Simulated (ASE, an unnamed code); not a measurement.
# A ladder of settings on Ge/Sn superlattice along [111] (48 atoms)

Aim: see how far forces, energy and pressure of Ge/Sn superlattice along [111] (48 atoms) move when the settings change, and what each change costs. A setting counts as converged where the r.m.s. difference of forces stays under 1 % of the r.m.s. force.

Calculated with the unnamed code; Kohn-Sham DFT, PBE, PAW (set soft_2), plane waves.

Report form: the programs' logs are mostly left out.

**1. Starting point**

The cell holds 48 atoms: 18 Ge and 30 Sn. Cell: a = 4.001 Å, b = 4.001 Å, c = 91.375 Å, α = 90.0°, β = 90.0°, γ = 120.0°. It derives from Ge and Sn. Diamond-structure lattice with in-plane constant 5.658 Å; 3 periods of Ge and 5 of Sn along [111], 1 x 1 in-plane cells; the two parts stretched along z by 1.0 and 1.2648; not relaxed, displaced by a Gaussian of 0.02 Å. Regions: Ge, 18 atoms (18 Ge); Sn, 30 atoms (30 Sn).

Limits known from the start: The cell is under 6 Å thick along two periodic directions, so every atom has periodic images of itself close by, which move with it. The host structure and its lattice constant were typed by rule, without a check against the phase diagram.

**2. Plane-wave single point**

This run is the reference for what follows, at a cutoff of 420 eV.

Input file input.yaml:

```yaml
crystal:
  lattice:
    - [4.00081, 0.0, 0.0]
    - [-2.00041, 3.4648, 0.0]
    - [0.0, 0.0, 91.37467]
  atoms:
    - { symbol: Ge, position: [0.99973, 0.00274, 0.00024] }
    - { symbol: Ge, position: [0.99284, 0.99971, 0.02689] }
    - { symbol: Ge, position: [0.33129, 0.66748, 0.0358] }
    - { symbol: Ge, position: [0.32905, 0.66247, 0.06259] }
    - { symbol: Ge, position: [0.65784, 0.32645, 0.07134] }
    - { symbol: Ge, position: [0.66196, 0.33418, 0.09839] }
    - { symbol: Ge, position: [0.00526, 0.00437, 0.10749] }
    - { symbol: Ge, position: [0.00353, 0.00597, 0.13408] }
[... 36 atom lines left out ...]
    - { symbol: Sn, position: [0.33292, 0.66666, 0.90954] }
    - { symbol: Sn, position: [0.33265, 0.66397, 0.94332] }
    - { symbol: Sn, position: [0.67066, 0.34427, 0.95445] }
    - { symbol: Sn, position: [0.65898, 0.34032, 0.98892] }
kpoints:
  mp_grid: { grid: [4, 4, 1] }
hamiltonian:
  xc: pbe
scf:
  occupations: { method: gaussian, width: 0.05 }
output:
  forces: true
  stress: true
  populations: true
  dos:
    method: { smearing: { sigma: 0.1 } }
    de: 0.1
    projected:
      site_lists:
        Ge: [0, 1, 2, 3, 4, 5, 6, 7, 8, 9, 10, 11, 12, 13, 14, 15, 16, 17]
        Sn: [18, 19, 20, 21, 22, 23, 24, 25, 26, 27, 28, 29, 30, 31, 32, 33, 34, 35, 36, 37, 38, 39, 40, 41, 42, 43, 44, 45, 46, 47]
  eigenvalues: true
  write_density: true
  write_potential: true
  volumetric_format: npy
  elf: true
```

On the command line:

```console
> dft run input.yaml --threads 4 --pin off --max-ram 8192MiB --backend cpu --events-out ev --progress --plain --runs-dir out
```

It took 6.6 min on 4 threads of Arm Neoverse V2, shared host; peak memory 5 GiB.

The program notes that it cut back its work space to fit the memory limit.

Read from the output:

```yaml
free_energy: -258008.3825 eV
free_energy_per_atom: -5375.1746 eV/atom
scf_cycles: 11
pressure: 16.64 GPa
r_m_s_force_component: 1.54 eV/Å
longest_force: 3.678 eV/Å
fermi_energy: 9.726 eV
levels_partly_filled_by_over_2_per_cent: 17
spilling_of_the_projection: 0.002097
```

The r.m.s. force component of 1.5 eV/Å and the pressure of 17 GPa set the scale for the differences below.

**3. Cutoff 500 eV**

The basis is enlarged, to see how much basis error the reference still holds. It goes from 420 to 500 eV.

Changes to input.yaml since step 2:

```diff
@@ -25,5 +25,3 @@
   eigenvalues: true
-  write_density: true
-  write_potential: true
-  volumetric_format: npy
-  elf: true
+basis:
+  ecutwfc: "500 eV"
```

The job ended after 9.8 min (4 threads; peak memory 6 GiB; 35 min of CPU time).

Forces differ from the reference by 0.36 meV/Å r.m.s., 0.023 % of their size, well within a tolerance of 1 %; the energy by -1.1 meV/atom. It took 9.8 min and 11 cycles; the reference's time can't be set against it, since the two runs asked for unlike analyses.

**4. Cutoff 200 eV**

A lower cutoff means fewer plane waves; the question is what that does to the forces. It goes from 420 to 200 eV.

Changes to input.yaml since step 3:

```diff
@@ -16,3 +16,3 @@
   stress: true
-  populations: true
+  populations: intrinsic
   dos:
@@ -26,2 +26,2 @@
 basis:
-  ecutwfc: "500 eV"
+  ecutwfc: "200 eV"
```

The job ended after 2.8 min (4 threads; peak memory 4 GiB; 10 min of CPU time).

The program notes that the cutoff lies under the one recommended for these potentials.

Forces differ from the reference by 152 meV/Å r.m.s., 9.9 % of their size, far over a tolerance of 1 %; the energy by +6439 meV/atom and the pressure by +0.11 GPa. The setting is coarser than the default on purpose.

**5. Γ point alone**

Dropping to Γ tests how far the cell itself samples the zone.

input.yaml, the sections that differ from step 4:

```yaml
kpoints:
  mp_grid: { grid: [1, 1, 1] }
output:
  forces: true
  stress: true
  populations: true
  dos:
    method: { smearing: { sigma: 0.08 } }
    de: 0.1
    projected:
      site_lists:
        Ge: [0, 1, 2, 3, 4, 5, 6, 7, 8, 9, 10, 11, 12, 13, 14, 15, 16, 17]
        Sn: [18, 19, 20, 21, 22, 23, 24, 25, 26, 27, 28, 29, 30, 31, 32, 33, 34, 35, 36, 37, 38, 39, 40, 41, 42, 43, 44, 45, 46, 47]
  eigenvalues: true
# crystal, hamiltonian, scf: as in step 4
# basis: removed
```

Wall time 51 s (4 threads); peak memory 1.8 GiB; 3.2 min of CPU time.

Forces differ from the reference by 654 meV/Å r.m.s., 42 % of their size, far over a tolerance of 1 %; the energy by +4808 meV/atom and the pressure by +26 GPa. The setting is coarser than the default on purpose.

**6. Support functions medium**

The cell is solved in localised support functions. The level medium gives here a grid of 18×18×432 points and a radius of 4.56 Å.

This step: Kohn-Sham DFT, PBE, PAW (set soft_2), localised support functions (medium) (unnamed code).

input.yaml, the sections that differ from step 5:

```yaml
kpoints:
  mp_grid: { grid: [4, 4, 1] }
scf:
  occupations: { method: gaussian, width: 0.05 }
  eigensolver: { kind: { support_functions: { accuracy: medium } } }
  mixing: { beta: 0.2 }
  max_iter: 150
output:
  forces: true
  stress: true
# crystal, hamiltonian: as in step 5
```

Run time: 6.7 min. Hardware: 4 threads; peak memory 2.5 GiB.

The program notes that the band table was not solved further than the SCF left it and it switched symmetry off.

Keys that differ from the reference: support_functions.accuracy = "medium", scf.max_iter = 150 and scf.mixing.beta = 0.2.

Forces differ from the reference by 0.62 meV/Å r.m.s., 0.04 % of their size, well within a tolerance of 1 %; the energy by -1.4 meV/atom.

**7. All settings compared**

Differences are against the plane-wave reference (Kohn-Sham DFT, PBE, PAW (set soft_2), plane waves), whose r.m.s. force component is 1.54 eV/Å. Energies are set beside the reference only for runs with its functional, potentials and electron count. The program adds a Pulay correction for the finite basis to its stress, so pressure follows the cutoff otherwise than in a code without one. Times are for 4 threads of Arm Neoverse V2, shared host. The reference's time includes the DOS, ELF and grids, which some other runs skip.

| run | Δ force, r.m.s. (meV/Å) | share of r.m.s. force (%) | Δ energy (meV/atom) | Δ pressure (GPa) | cycles | time | host memory (GiB) |
| --- | --- | --- | --- | --- | --- | --- | --- |
| reference | - | - | - | - | 11 | 6.6 min | 5.0 |
| cutoff 500 eV | 0.36 | 0.0234 | -1.09 | -0.0049 | 11 | 9.8 min | 6.0 |
| cutoff 200 eV | 152 | 9.89 | 6439 | 0.108 | 11 | 2.8 min | 4.0 |
| Γ point alone | 654 | 42.5 | 4808 | 25.9 | 36 | 51 s | 1.8 |
| support functions medium | 0.617 | 0.04 | -1.42 | -0.001 | 33 | 6.7 min | 2.5 |

**8. What the reference run shows**

The comparisons rest on this run, so its electronic structure is set out here.

Length of the force by element:

| element | coordination | atoms | mean length of the force (eV/Å) | spread | least | most |
| --- | --- | --- | --- | --- | --- | --- |
| Ge | all | 18 | 0.439 | 0.321 | 0.178 | 1.66 |
| Sn | all | 30 | 3.32 | 0.428 | 1.40 | 3.68 |

Löwdin charges by element (they lack the spilled electrons, 0.029 e an atom on average):

| element | coordination | atoms | mean charge (e) | spread | least | most |
| --- | --- | --- | --- | --- | --- | --- |
| Ge | all | 18 | -0.0071 | 0.0735 | -0.226 | 0.0235 |
| Sn | all | 30 | 0.0513 | 0.059 | 0.0228 | 0.297 |

By region:

| region | atoms | mean length of the force (eV/Å) |
| --- | --- | --- |
| Ge | 18 | 0.439 |
| Sn | 30 | 3.32 |

States in the cell by windows of 1 eV, zero at the Fermi level; the larger projections on atomic orbitals stand beside the total:

| from (eV) | to (eV) | total | Sn p | Ge p | Sn s | Ge s |
| --- | --- | --- | --- | --- | --- | --- |
| -14 | -13 | 0.0 | 0.0 | 0.0 | 0.0 | 0.0 |
| -13 | -12 | 2.5 | 0.0 | 0.3 | 0.4 | 1.7 |
| -12 | -11 | 9.4 | 1.4 | 0.8 | 4.7 | 2.5 |
| -11 | -10 | 15.8 | 2.1 | 2.4 | 4.7 | 6.6 |
| -10 | -9 | 16.1 | 4.0 | 1.0 | 8.6 | 2.3 |
| -9 | -8 | 6.7 | 1.2 | 1.2 | 2.3 | 2.0 |
| -8 | -7 | 14.9 | 3.8 | 3.5 | 3.9 | 3.5 |
| -7 | -6 | 14.7 | 5.0 | 1.9 | 5.7 | 2.0 |
| -6 | -5 | 5.9 | 2.4 | 0.9 | 1.8 | 0.9 |
| -5 | -4 | 10.2 | 2.3 | 4.8 | 1.8 | 1.2 |
| -4 | -3 | 38.7 | 24.2 | 10.7 | 2.7 | 0.6 |
| -3 | -2 | 21.4 | 10.6 | 9.9 | 0.5 | 0.2 |
| -2 | -1 | 23.8 | 14.8 | 8.2 | 0.4 | 0.2 |
| -1 | 0 | 11.3 | 7.5 | 2.8 | 0.7 | 0.1 |
| 0 | 1 | 19.2 | 10.9 | 2.6 | 3.1 | 1.7 |
| 1 | 2 | 23.5 | 8.3 | 6.5 | 3.7 | 3.0 |
| 2 | 3 | 24.6 | 11.7 | 4.2 | 4.1 | 1.6 |

Between -25 and -14 eV lie 480 more states.

The levels nearest the highest filled one (over half full), pooled over k-points and spins:

| level less the highest filled one (eV) | occupation |
| --- | --- |
| -0.0459 | 1.86 |
| -0.0351 | 1.75 |
| -0.0206 | 1.54 |
| -0.0199 | 1.53 |
| -0.0063 | 1.27 |
| 0 | 1.13 |
| 0.0059 | 0.997 |
| 0.0327 | 0.447 |
| 0.0353 | 0.404 |
| 0.0371 | 0.376 |
| 0.0451 | 0.266 |
| 0.0498 | 0.213 |

Planar average of the electrostatic potential energy along the normal, with the Fermi level as zero, after a running mean with a triangular window 4 Å wide at its base:

| height (Å) | potential energy (eV) |
| --- | --- |
| 0.0 | -4.17 |
| 2.6 | -4.88 |
| 5.3 | -4.22 |
| 7.9 | -3.42 |
| 10.5 | -3.85 |
| 13.2 | -4.61 |
| 15.5 | -4.61 |
| 18.1 | -3.88 |
| 20.8 | -3.52 |
| 23.4 | -3.87 |
| 26.0 | -4.75 |
| 28.7 | -4.48 |
| 31.3 | -1.28 |
| 33.9 | -2.33 |
| 36.5 | -2.83 |
| 39.2 | -1.06 |
| 41.8 | -2.95 |
| 44.4 | -2.27 |
| 46.8 | -1.58 |
| 49.4 | -3.45 |
| 52.0 | -1.12 |
| 54.7 | -2.22 |
| 57.3 | -3.05 |
| 59.9 | -0.99 |
| 62.6 | -2.76 |
| 65.2 | -2.43 |
| 67.8 | -1.13 |
| 70.5 | -3.28 |
| 73.1 | -1.80 |
| 75.7 | -1.55 |
| 78.1 | -3.15 |
| 80.7 | -0.96 |
| 83.3 | -2.69 |
| 86.0 | -2.69 |
| 88.6 | -0.76 |
| 91.2 | -4.32 |

Valence density in the ca plane at fractional y = 0.001, with atoms of Ge and Sn within 0.2 Å of it. It is the smooth field of the valence electrons, not physical close to the nuclei.

Ten steps, logarithmic in the rise over the least value, from '0' (0 e/Å³) to '9' (33 e/Å³), each cell a mean:
```
24885100000000000000136763111257742000000000
12442100000000000000124432101134421000000000
01111100000000000000112211000012211000000000
00011100000011100000111100000001111000000001
00001100000111110000111000000000011100000011
00001100000111110000111000000000011100000011
00001100000111110000011100000000111100000011
00111100000001000000011110000011111000000000
11221100000000000000112321000123321000000000
13663100000000000000135652101246631000000000
25996200000000000000147863111368752000000000
```
Columns run along c (16.0 Å, from fractional 0.23 to 0.41 of the cell), rows up along a (4.0 Å). Atoms in or near the plane, at fractional coordinates: Ge at (0.24, 0.00), Sn at (0.32, 0.99), Sn at (0.36, 0.00).

ELF in the ca plane at fractional y = 0.001, with atoms of Ge and Sn within 0.2 Å of it. It is the smooth field of the valence electrons, not physical close to the nuclei.

Ten even steps from '0' (0.00) to '9' (0.77), each cell a mean:
```
73002442000000000013330003586310023320000000
74335652000111100013432234576432234431000112
55567752112345431124664444555544456642112345
24678753224688753224677654323455676554223566
02466554345799875335667642100134555555334566
01355554346899975334566531000124554455334566
13577654335799864335677643111345665554324566
45678753123577642124676554434555566643112456
65456752001233321013543344566443345531001223
74113542000001000013331023586420134421000001
72001441000000000012320003586310013320000000
```
Columns run along c (16.0 Å, from fractional 0.23 to 0.41 of the cell), rows up along a (4.0 Å). Atoms in or near the plane, at fractional coordinates: Ge at (0.24, 0.00), Sn at (0.32, 0.99), Sn at (0.36, 0.00).

Mean Löwdin charges: Ge -0.01, Sn +0.05 e. Charges this small depend on the projection, at times even in sign. Within 0.4 eV of the Fermi level the largest share is Sn p (63 % of the projected weight).

**9. Distances and neighbours**

Bonds and neighbours are counted at the geometry of the runs.

Density 6.38 g/cm³, 26.39 Å³ an atom.

g(r), total and by pair (bins of 0.1 Å):

| r (Å) | total | Sn-Sn | Sn-Ge | Ge-Ge |
| --- | --- | --- | --- | --- |
| 2.35 | 0.00 | 0.00 | 0.00 | 0.00 |
| 2.45 | 6.24 | 2.56 | 0.94 | 34.10 |
| 2.55 | 5.16 | 12.20 | 0.87 | 0.00 |
| 2.65 | 0.00 | 0.00 | 0.00 | 0.00 |
| 2.75 | 0.00 | 0.00 | 0.00 | 0.00 |
| 2.85 | 0.00 | 0.00 | 0.00 | 0.00 |
| 2.95 | 0.00 | 0.00 | 0.00 | 0.00 |
| 3.05 | 0.74 | 1.90 | 0.00 | 0.00 |
| 3.15 | 0.62 | 1.60 | 0.00 | 0.00 |
| 3.25 | 0.00 | 0.00 | 0.00 | 0.00 |
| 3.35 | 0.00 | 0.00 | 0.00 | 0.00 |
| 3.45 | 0.00 | 0.00 | 0.00 | 0.00 |
| 3.55 | 0.00 | 0.00 | 0.00 | 0.00 |
| 3.65 | 0.00 | 0.00 | 0.00 | 0.00 |
| 3.75 | 0.00 | 0.00 | 0.00 | 0.00 |
| 3.85 | 0.00 | 0.00 | 0.00 | 0.00 |
| 3.95 | 1.50 | 0.00 | 0.24 | 9.85 |
| 4.05 | 9.07 | 12.40 | 0.12 | 29.60 |
| 4.15 | 0.15 | 0.00 | 0.32 | 0.00 |
| 4.25 | 0.00 | 0.00 | 0.00 | 0.00 |
| 4.35 | 0.00 | 0.00 | 0.00 | 0.00 |
| 4.45 | 0.09 | 0.00 | 0.19 | 0.00 |
| 4.55 | 0.04 | 0.00 | 0.09 | 0.00 |
| 4.65 | 3.76 | 2.15 | 0.43 | 19.40 |
| 4.75 | 5.45 | 10.20 | 0.58 | 8.63 |
| 4.85 | 0.22 | 0.29 | 0.24 | 0.00 |
| 4.95 | 0.00 | 0.00 | 0.00 | 0.00 |
| 5.05 | 2.77 | 7.10 | 0.00 | 0.00 |
| 5.15 | 0.30 | 0.77 | 0.00 | 0.00 |
| 5.25 | 0.00 | 0.00 | 0.00 | 0.00 |
| 5.35 | 0.06 | 0.00 | 0.13 | 0.00 |
| 5.45 | 0.03 | 0.00 | 0.06 | 0.00 |
| 5.55 | 0.08 | 0.22 | 0.00 | 0.00 |
| 5.65 | 2.33 | 2.38 | 0.35 | 8.76 |
| 5.75 | 0.21 | 0.14 | 0.17 | 0.57 |
| 5.85 | 0.00 | 0.00 | 0.00 | 0.00 |
| 5.95 | 0.02 | 0.00 | 0.05 | 0.00 |
| 6.05 | 0.05 | 0.00 | 0.10 | 0.00 |
| 6.15 | 4.33 | 5.18 | 0.64 | 14.30 |
| 6.25 | 2.10 | 4.62 | 0.34 | 0.96 |
| 6.35 | 0.02 | 0.00 | 0.05 | 0.00 |
| 6.45 | 0.00 | 0.00 | 0.00 | 0.00 |
| 6.55 | 0.00 | 0.00 | 0.00 | 0.00 |
| 6.65 | 0.00 | 0.00 | 0.00 | 0.00 |

Bonds by pair of elements; cutoffs follow the first minimum of g(r), held within bounds set by covalent radii, and pairs that aren't listed don't count as bonded:

| pair A-B | cutoff (Å) | bonds | mean length (Å) | spread (Å) | shortest (Å) | B about A | A about B |
| --- | --- | --- | --- | --- | --- | --- | --- |
| Sn-Sn | 2.84 | 42 | 2.53 | 0.027 | 2.48 | 2.8 | 2.8 |
| Sn-Ge | 3.03 | 6 | 2.48 | 0.053 | 2.41 | 0.2 | 0.333 |
| Ge-Ge | 2.88 | 33 | 2.45 | 0.02 | 2.41 | 3.67 | 3.67 |

How many atoms have how many bonded neighbours:

| element | mean | 3 | 4 |
| --- | --- | --- | --- |
| Ge | 4 | 0 | 18 |
| Sn | 3 | 30 | 0 |

Rings of the network by King's shortest-path rule, up to 12 atoms, one path for each pair of neighbours; H, halogens, alkali and alkaline-earth atoms are left out, and the last column divides by all other atoms, bonded or not:

| ring size (atoms) | rings | per network atom |
| --- | --- | --- |
| 6 | 50 | 1.04 |

Counting bonds as in the table, all Ge atoms have 4 and all Sn atoms have 3 bonded neighbours. All rings counted have 6 atoms.

The surroundings of Sn47, which bears the longest force, nearest first, numbered as they follow in the input and with coordinates relative to it.

| atom | x | y | z | distance (Å) | bonds | Löwdin charge (e) | Fx | Fy | Fz (eV/Å) |
| --- | --- | --- | --- | --- | --- | --- | --- | --- | --- |
| Sn47 | 0.00 | 0.00 | 0.00 | 0.00 | 3 | 0.05 | 0.14 | -0.65 | 3.62 |
| Sn46 | -1.99 | 1.11 | -1.02 | 2.50 | 3 | 0.02 | -0.16 | 0.65 | -3.39 |
| Sn46 | 2.01 | 1.11 | -1.02 | 2.51 | 3 | 0.02 | -0.16 | 0.65 | -3.39 |
| Sn46 | 0.01 | -2.36 | -1.02 | 2.57 | 3 | 0.02 | -0.16 | 0.65 | -3.39 |
| Sn48 | -0.04 | -0.01 | 3.15 | 3.15 | 3 | 0.24 | 0.32 | -0.10 | -1.36 |
| Sn47 | -2.00 | -3.46 | 0.00 | 4.00 | 3 | 0.05 | 0.14 | -0.65 | 3.62 |
| Sn47 | 2.00 | 3.46 | 0.00 | 4.00 | 3 | 0.05 | 0.14 | -0.65 | 3.62 |
| Sn47 | 2.00 | -3.46 | 0.00 | 4.00 | 3 | 0.05 | 0.14 | -0.65 | 3.62 |
| Sn47 | -2.00 | 3.46 | 0.00 | 4.00 | 3 | 0.05 | 0.14 | -0.65 | 3.62 |
| Sn47 | -4.00 | 0.00 | 0.00 | 4.00 | 3 | 0.05 | 0.14 | -0.65 | 3.62 |
| Sn47 | 4.00 | 0.00 | 0.00 | 4.00 | 3 | 0.05 | 0.14 | -0.65 | 3.62 |

The column of bonds counts only the pairs Sn-Sn within 2.84 Å, Sn-Ge within 3.03 Å, Ge-Ge within 2.88 Å; other neighbours, such as metal atoms beside each other in a compound, aren't counted, and periodic images can show an atom twice.

**10. Results**

```
free energy per atom        : -5375.1746 eV/atom
density                     : 6.383 g/cm³
pressure                    : 16.64 GPa
r.m.s. force component      : 1.54 eV/Å
wall time of the 5 DFT runs : 27 min
```

In words: Tightening the reference moves its forces by 0.023 % with a cutoff of 500 eV, within the tolerance. No finished run tests a denser k-mesh on its own, so convergence there is open, and in a cell without a clear gap sampling can be the largest error. Of the other numerical variants, support functions medium (0.04 %) stays within 1 % of the reference; cutoff 200 eV (9.9 %) and Γ point alone (42 %) lie over 1 %. Differences between support functions and plane waves include what basis error the plane-wave run still has.

17 levels are partly filled, by over 2 % (on the run's k-points): no clear gap opens at this level. Levels of broken or missing bonds inside a gap of the host would look the same. Counting bonds as in the table, all Ge atoms have 4 and all Sn atoms have 3 bonded neighbours.

Caveats: The geometry was built by rule, was displaced at random and isn't relaxed at this level: its force components are 1.5 eV/Å r.m.s. The stress is far from hydrostatic: its diagonal is 22.5, 23.0, 4.4 GPa, compression counted positive. The pressure of 17 GPa belongs to a cell and atoms that aren't relaxed at this level.

[Logs are printed without paths, hosts, clocks, repeated set-up lines and the standing remarks that a program may print on its own settings, such as how far it seeks lower states.]

[Hosts, paths, dates, database ids (printed as entryN), source tags and the programs' standing remarks are cut or masked in the printed files.]
